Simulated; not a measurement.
## As monolayer: phonon inputs changed

Aim: a phonon run on As monolayer at the usual settings, then tests of other inputs against it.

Method: DFT PBEsol, scalar-relativistic, plane waves, PAW.

### Step 1. The structure

The cell holds 2 atoms: 2 As. Its edges and angles: a = 3.544 Å, b = 3.544 Å, c = 26.580 Å, α = 90.0°, β = 90.0°, γ = 120.0°. Vacuum lies along c.

### Step 2. Phonons on a q mesh

The cell comes from relaxations at this level that are not shown. Stability and thermal properties need the whole zone. Linear response on a 6×6×1 q mesh gives force constants as far as a supercell of that size would.

Input file input.yaml:

```yaml
crystal:
  lattice:
    - [3.543705435, 0.0, 0.0]
    - [-1.7718527175, 3.0689389302, 0.0]
    - [0.0, 0.0, 26.58]
  atoms:
    - { symbol: As, position: [0.3333333333, 0.6666666667, 0.4023617815] }
    - { symbol: As, position: [0.6666666667, 0.3333333333, 0.3500836662] }
  periodic: [true, true, false]
kpoints:
  mp_grid: { grid: [12, 12, 1] }
hamiltonian:
  xc: pbesol
scf:
  occupations: { method: fixed }
output:
  eigenvalues: true
phonons:
  method: dfpt
  dielectric: true
  raman: true
  qmesh: [6, 6, 1]
  temperatures: { t_max: 1000, t_step: 50 }
  qpath:
    path:
      - [0.0, 0.0, 0.0]
      - [0.5, 0.0, 0.0]
      - [0.33333333, 0.33333333, 0.0]
      - [0.0, 0.0, 0.0]
    npoints: 10
  isolated: true
```

The run is started by

```console
> dft run input.yaml --threads 8 --pin off --max-ram 14336MiB --backend cpu --events-out ev --progress --plain --runs-dir out
```

Numbers of over 12 decimals in the logs are rounded to 6 here.

Output:

```text
Warning: phonons.dielectric: true without phonons.rigid_motions: the static dielectric tensor ε⁰ will be withheld (ε∞, Z* and the rows of modes are given); for a crystal or a slab, whose only rigid motions are the translations, set phonons.rigid_motions: translations
Warning: crystal.symmetry: narrowed to the stabiliser of the run's FFT grids — unitary ops 12 → 6. A phonons.method: dfpt run fills in the rows of the dynamical matrix that it does not solve by its symmetry operations, which is exact only for operations that map its FFT grids onto themselves: filled in by any other, the frequencies could depend on the order in which like atoms are typed, or, by more than the grids' own error, on where the crystal sits among the grids' points. Excluded: 6 operations. The run can therefore solve more perturbations, solve them on more k-points, or both, and cost more. [rest of the remark cut]
Engine: dft, aarch64-unknown-linux-gnu
Pseudopotentials: kind: paw
Pseudopotential: As, paw, valence charge 15, recommended cutoff 420 eV (normal), As.paw
Functional definition: PBEsol
  exchange = pbesol_x
  correlation = pbesol_c
Crystal: 2 atoms, lattice volume = 289.069 Å³
Basis set: ecut = 420 eV, 5579 PW (Γ), exchange–correlation on 48×48×360 points (8 copies of the dense FFT grid, shifted against one another)
Bands: 19, of which v1, the nominal top of the filled ones, is band 15 counted from 1 (14 counted from 0)
Symmetry: 12 space group operations
k-points: 43 of 144 (irreducible under 2 space group operations, time reversal used)
Non-local potential: As, projectors of the file, l = 0: 2, l = 1: 2, l = 2: 3, l = 3: 1
PAW form: soft (Blöchl's): semilocal exchange-correlation on the pseudo side does not see the compensation charge
PAW frozen core: As, regenerated for the run's functional, and the local potential with it (the file was generated under x = pbe(κ = 0.804, μ = 0.219515), c = pbe(β = 0.066725))
PAW one-centre angular grid: As, 590 points (default); XC on 64 Gauss nodes
Initial density: superposition of atomic densities (neutral atoms: chi_scale 0, normalization atom), corrected by the library's trained network
Initial wavefunctions: pseudopotential atomic-orbital guess
Functional: x = pbesol(κ = 0.804, μ = 0.123457), c = pbesol(β = 0.046)
SCF iter   1: F=—  HF=-9625.850853 eV  |F-HF|=—  |Δ(HF+E_count)|=         —  Δρ=1.10e-3  dr2=4.01e-3  ethr=1.77e-3  ⟨swp⟩=6.7  Hψ=4001  notcnv=0  defer=74
preconditioner: auto → none  [insulator: Δε(μ)=1.482 eV  Ē_g=9.593 eV  n_scr=14 (ndim 8)  ℏωp=6.9 eV  f_vac=0.796  ε∞_Penn≈1.5]
SCF iter   2: F=—  HF=-9625.849186 eV  |F-HF|=—  |Δ(HF+E_count)|=   1.67e-3  Δρ=4.40e-4  dr2=4.85e-4  ethr=1.34e-5  ⟨swp⟩=3.8  Hψ=2251  notcnv=0  defer=84
SCF iter   3: F=—  HF=-9625.849430 eV  |F-HF|=—  |Δ(HF+E_count)|=   2.44e-4  Δρ=1.33e-4  dr2=3.22e-5  ethr=1.62e-6  ⟨swp⟩=3.0  Hψ=1525  notcnv=0  defer=82
SCF iter   4: F=—  HF=-9625.849476 eV  |F-HF|=—  |Δ(HF+E_count)|=   4.62e-5  Δρ=2.84e-5  dr2=2.31e-6  ethr=1.07e-7  ⟨swp⟩=4.0  Hψ=1682  notcnv=0  defer=83
SCF iter   5: F=—  HF=-9625.849483 eV  |F-HF|=—  |Δ(HF+E_count)|=   6.90e-6  Δρ=6.99e-6  dr2=1.03e-7  ethr=7.70e-9  ⟨swp⟩=3.7  Hψ=1761  notcnv=0  defer=79
SCF iter   6: F=—  HF=-9625.849483 eV  |F-HF|=—  |Δ(HF+E_count)|=   8.28e-8  Δρ=7.82e-7  dr2=1.13e-9  ethr=3.42e-10  ⟨swp⟩=4.0  Hψ=1712  notcnv=0  defer=78
SCF iter   7: F=-9625.849483 eV  HF=-9625.849483 eV  |F-HF|=2.78e-10  |Δ(HF+E_count)|=   3.77e-9  Δρ=1.35e-7  dr2=9.31e-11  ethr=1.00e-12  ⟨swp⟩=21.9  Hψ=7605  notcnv=0
SCF 1 converged in 7 iterations: F = -9625.849483 eV  dr2 = 9.31e-11
  greatest PAW one-centre occupation: 0.999 electrons in one spin orbital (limit 2), on the As atom at site 1 (counted from 0), in its partial waves of l = 2
DFPT response loops at Γ: preconditioner auto → none (the input reference at scf.mixing.eps_inf says where Resta's filter doesn't serve); β = 0.50; Broyden in place of MSR1
── the response to a field inside a basis, on 16×16×2 k-points: an SCF that follows is theirs, and a resumed run solves both again ──
Bands: 16, of which v1, the nominal top of the filled ones, is band 15 counted from 1 (14 counted from 0)
k-points: 136
Initial density: handed on by an earlier stage of this run
Initial wavefunctions: pseudopotential atomic-orbital guess (no wavefunctions were taken with the density)
Eigensolver: Dense (136 Hₖ)
SCF iter   1: F=—  HF=-9625.847396 eV  |F-HF|=—  |Δ(HF+E_count)|=         —  Δρ=3.26e-5  dr2=1.24e-6  ethr=1.00e-1
preconditioner: auto → none  [insulator: Δε(μ)=1.530 eV  Ē_g=7.691 eV  n_scr=14 (ndim 8)  ℏωp=6.9 eV  f_vac=0.794  ε∞_Penn≈1.8]
SCF iter   2: F=—  HF=-9625.847395 eV  |F-HF|=—  |Δ(HF+E_count)|=   1.84e-7  Δρ=1.88e-5  dr2=4.53e-7  ethr=4.13e-9
SCF iter   3: F=—  HF=-9625.847396 eV  |F-HF|=—  |Δ(HF+E_count)|=   2.62e-7  Δρ=4.94e-6  dr2=3.21e-8  ethr=1.51e-9
SCF iter   4: F=—  HF=-9625.847396 eV  |F-HF|=—  |Δ(HF+E_count)|=   2.16e-8  Δρ=5.27e-7  dr2=9.35e-10  ethr=1.07e-10
SCF iter   5: F=-9625.847396 eV  HF=-9625.847396 eV  |F-HF|=8.73e-11  |Δ(HF+E_count)|=  1.04e-10  Δρ=1.55e-7  dr2=6.48e-11  ethr=3.12e-12
SCF 1 converged in 5 iterations: F = -9625.847396 eV  dr2 = 6.48e-11
  greatest PAW one-centre occupation: 0.999 electrons in one spin orbital (limit 2), on the As atom at site 0 (counted from 0), in its partial waves of l = 2
DFPT response loops at Γ: mixed as the last ones told, above
DFPT response loops at Γ: mixed as the last ones told, above
NSCF: frozen V_eff on 19 k-points
NSCF: frozen V_eff on 156 k-points
DFPT response loops at q = (0, 0.166667, 0) (fractional): mixed as the last ones told, above
NSCF: frozen V_eff on 156 k-points
DFPT response loops at q = (0, 0.333333, 0) (fractional): mixed as the last ones told, above
NSCF: frozen V_eff on 86 k-points
DFPT response loops at q = (0, -0.5, 0) (fractional): mixed as the last ones told, above
NSCF: frozen V_eff on 288 k-points
DFPT response loops at q = (0.166667, 0.166667, 0) (fractional): mixed as the last ones told, above
NSCF: frozen V_eff on 288 k-points
DFPT response loops at q = (0.166667, 0.333333, 0) (fractional): mixed as the last ones told, above
NSCF: frozen V_eff on 156 k-points
DFPT response loops at q = (0.333333, 0.333333, 0) (fractional): mixed as the last ones told, above
SCF converged after 7 iterations
Free energy (F): -9625.849483 eV
Harris-Foulkes:  -9625.849483 eV  (|F-HF|=2.78e-10)
Internal energy: -9625.849483 eV  (E = F + TS)
E sigma→0 (E₀):  -9625.849483 eV
Fermi energy:    -5.299718 eV
--- Per-component energies (eV) ---
  E_band       = -916.817014
  E_kinetic    = 204.947892
  E_local      = -45980.369592  (includes V_loc(G=0)·N_el)
  E_nonlocal   = -1336.802682
  E_hartree    = 22944.403810
  E_xc         = -156.719823
  E_vxc        = -157.429408  (∫ρ·V_xc dr)
  E_paw        = -3584.834623  (= ΣΔE_a)
  E_vpaw       = 464.028378  (= ΣTr[D̂ρ^β])
  E_aug_tail   = 0.000014  (compensation charges beyond the density's cutoff)
  E_ewald      = 18281.592662
  E_core_change = 1.932857  (= ΣΔE_core)
  E_smearing   = -0.000000  (= −TS)
  E_closure    = -0.000000  (closes the sum)
  Σ components = -9625.849483   (vs F -9625.849483, Δ=0.00e0)
--- Band table (eV; the first three rows and the last of 43) ---
  k-point 0: bands = [... 11 lower, -12.6677, -6.0693, -5.2997, -5.2997, -3.2108, -1.7575, -1.7575, -0.4720]
  k-point 1: bands = [... 11 lower, -12.6428, -6.2463, -6.0170, -5.5234, -2.6132, -1.8461 (-1.8461°), -1.5308, -0.3297]
  k-point 2: bands = [... 11 lower, -12.6161, -7.6665, -6.0144, -5.8969, -3.0650, -1.0952 (-1.0952°), -1.0914, 0.0190]
  k-point 42: bands = [... 11 lower, -14.1197, -9.3029, -8.4852, -6.4919, -2.8353, -1.8899, -0.3021, 2.2126]
  ° read free of the cell's end (the report's vacuum.weakly_bound_levels)
--- Phonons (Γ-DFPT): 4 representative perturbations + reference, on 43 of 144 k-points (Σ response iterations 15) ---
  ASR residual: 6.787e-5 → 0.000e0 eV/Å²; symmetrization residual: 4.492e-6 eV/Å²
  The last average, over the group as it would stand without the narrowing to the FFT grids, took up to 3.553e-15 eV/Å² of the zone centre's force constants
  ASR residual per site (eV/Å²): 6.79e-5 6.72e-5
  Γ frequencies (cm⁻¹): 0.00 0.00 0.00 243.20 243.20 311.28
  ε∞ (high-frequency dielectric tensor):
        3.249765     0.000000     0.000000
        0.000000     3.249765     0.000000
        0.000000    -0.000000     1.150627
  α∞ (the layer's polarisability for a field applied outside it; Å, Gaussian; ε∞ is over the cell's 26.580 Å):
        4.758633     0.000000     0.000000
        0.000000     4.758633     0.000000
        0.000000    -0.000000     0.318602
  ε⁰ (static dielectric tensor): not given — the deck does not say what the cell's rigid motions are, and on a molecule in a box or a wire the rigid rotations would enter the sum over the modes at Γ. For a crystal or a slab, whose only rigid motions are the translations, set phonons.rigid_motions: translations.
  Born effective charges Z* (e; rows j = field, columns β = displacement):
    site 0:
         0.00000   -0.00000    0.00000
        -0.00000    0.00000    0.00000
         0.00000   -0.00000    0.00000
    site 1:
         0.00000    0.00000    0.00000
         0.00000    0.00000   -0.00000
         0.00000    0.00000    0.00000
  Z* charge neutrality: 3.253e-3 e pre-enforcement
  solved inside a basis spanned on kpoints, on 16×16×2 k-points transformed towards the longest dipole: ε∞ is read to err by 1.2e-2, Z* by 1.7e-2 e (field_mesh: kpoints solves on kpoints)
  Raman tensors (in the event stream and the table raman_tensors.tsv): an entry may err by 3.0e-1 Å², one of the second-order susceptibility by 5.9e-20 pm/V (basis, points and sum rule); their sum over the sites missed zero by 1.421e-14 Å² ahead of its enforcement
  optical modes at Γ without the LO–TO term, one row a degenerate level:
      ω (cm⁻¹)  modes    IR ((D/Å)²/amu)  static Raman (Å⁴/amu)  depolarisation
        243.20      2             0.0000               810.3656           0.750
        311.28      1             0.0000              1285.9211           0.120
--- Phonons (arbitrary-q DFPT): 7 irreducible q on the 6×6×1 mesh ---
  q = [0.0000, 0.0000, 0.0000] (star 1, of the zone-centre solve; hermiticity 6.73e-7, symmetrization 5.87e-8, taken by the last average 2.66e-16): -0.00 -0.00 0.00 243.20 243.20 311.28
  q = [0.0000, 0.1667, 0.0000] (star 6, 6 solved perturbations on 78 of 144 k-point pairs; hermiticity 1.11e-6, symmetrization 2.06e-9, taken by the last average 4.17e-7): 11.22 46.80 77.73 234.73 241.06 288.06
  q = [0.0000, 0.3333, 0.0000] (star 6, 6 solved perturbations on 78 of 144 k-point pairs; hermiticity 4.39e-7, symmetrization 4.92e-9, taken by the last average 6.25e-7): 42.45 62.20 106.85 228.35 236.00 273.08
  q = [0.0000, -0.5000, 0.0000] (star 3, 6 solved perturbations on 43 of 144 k-point pairs; hermiticity 2.62e-5, symmetrization 8.26e-6, taken by the last average 4.38e-7): 62.53 71.83 96.41 227.85 236.34 272.61
  q = [0.1667, 0.1667, 0.0000] (star 6, 4 solved perturbations in 444 linear systems a pass and spin channel, the states on 144 of 144 k-point pairs; hermiticity 6.57e-7, symmetrization 4.44e-10, taken by the last average 1.74e-7): 30.84 84.20 94.26 228.21 238.88 264.95
  q = [0.1667, 0.3333, 0.0000] (star 12, 6 solved perturbations on 144 of 144 k-point pairs: no pair is spared here; hermiticity 5.07e-7, symmetrization 0.00e0, taken by the last average 7.22e-7): 59.61 83.41 105.45 225.54 236.91 254.89
  q = [0.3333, 0.3333, 0.0000] (star 2, 4 solved perturbations in 218 linear systems a pass and spin channel, the states on 78 of 144 k-point pairs; hermiticity 1.39e-6, symmetrization 3.26e-7, taken by the last average 6.79e-7): 71.88 71.88 118.34 223.09 240.08 240.08
  sum rule: each row above includes the acoustic sum rule's correction from the zone centre's row sums; it moved no ω² by more than (0.50 cm⁻¹)²
  mesh force constants: q→R imaginary residual 2.21e-18; ASR residual 6.787e-5 → 0.000e0 eV/Å²; symmetrization residual 8.882e-15 eV/Å²
  interpolated dispersion: 31 rows × 6 modes
  density of states and harmonic sums: on the 24×24×1 q-mesh, interpolated from the force constants of a 6×6×1 supercell (no non-analytic term)
  largest difference from the sums on the solved wave vectors: F 1.59e-2 eV, S 1.99e-5 and C_V 4.04e-6 eV/K
  zero-point energy: 0.058532 eV/cell   skipped modes (ω ≤ 0): 6, of them read as no rigid motion or as one in doubt: 3 (3.125e-2 modes/cell left out, lowest -2.82 cm⁻¹)   left out of the sums: 6.08e-3 of the cell's modes: C_V's classical limit lies that fraction below 3 k_B per atom; for a crystal, a wire or a layer, F and S can be off by more, and a phonons.interpolated_qmesh denser along its periods is the remedy for the sampling
```

It took 6.1 min on 8 threads of Arm Neoverse V2, shared host; peak memory 3.4 GiB.

This step gave:

```yaml
gap_on_the_k_mesh: 1.482 eV
sum_rule_residual_before_enforcement: 6.79e-5 eV/Å²
miss_of_the_charge_sum_rule: 0.003253 e
estimated_error_of_the_dielectric_tensor: 0.01186
estimated_error_of_the_born_charges: 0.01744 e
lowest_frequency_on_the_path: -2.699 cm⁻¹
point_group: -3m
highest_frequency_on_the_path_or_at_a_solved_wavevector: 311.3 cm⁻¹
area_per_atom: 5.438 Å²
highest_optical_mode_at_the_zone_centre_no_lo_to_term: 311.3 cm⁻¹
lowest_optical_zone_centre_mode: 243.2 cm⁻¹
largest_born_charge_third_of_the_trace: 0 e
lowest_mode_on_the_q_mesh_acoustic_modes_at_gamma_apart: 11.22 cm⁻¹
```

Frequencies (cm⁻¹) solved at each irreducible wavevector; negative means imaginary. Frequencies by wavevector, by row:

```tsv
q in reciprocal lattice units	star	mode 1	mode 2	mode 3	mode 4	mode 5	mode 6
0 0 0	1	0	0	0	243.2	243.2	311.3
0 0.1667 0	6	11.2	46.8	77.7	234.7	241.1	288.1
0 0.3333 0	6	42.5	62.2	106.8	228.3	236	273.1
0 -0.5 0	3	62.5	71.8	96.4	227.8	236.3	272.6
0.1667 0.1667 0	6	30.8	84.2	94.3	228.2	238.9	264.9
0.1667 0.3333 0	12	59.6	83.4	105.5	225.5	236.9	254.9
0.3333 0.3333 0	2	71.9	71.9	118.3	223.1	240.1	240.1
```

Symmetry leaves 7 wavevectors to solve. The lowest mode among them, the acoustic zeros apart, lies at q = (0, 0.167, 0) and is real, 11.2 cm⁻¹.

(Continued in part 2 of 2.)

[Logs are printed without paths, hosts, clocks, repeated set-up lines and the standing remarks that a program may print on its own settings, such as how far it seeks lower states.]

[Hosts, paths, dates, database ids (printed as entryN), source tags and the programs' standing remarks are cut or masked in the printed files.]
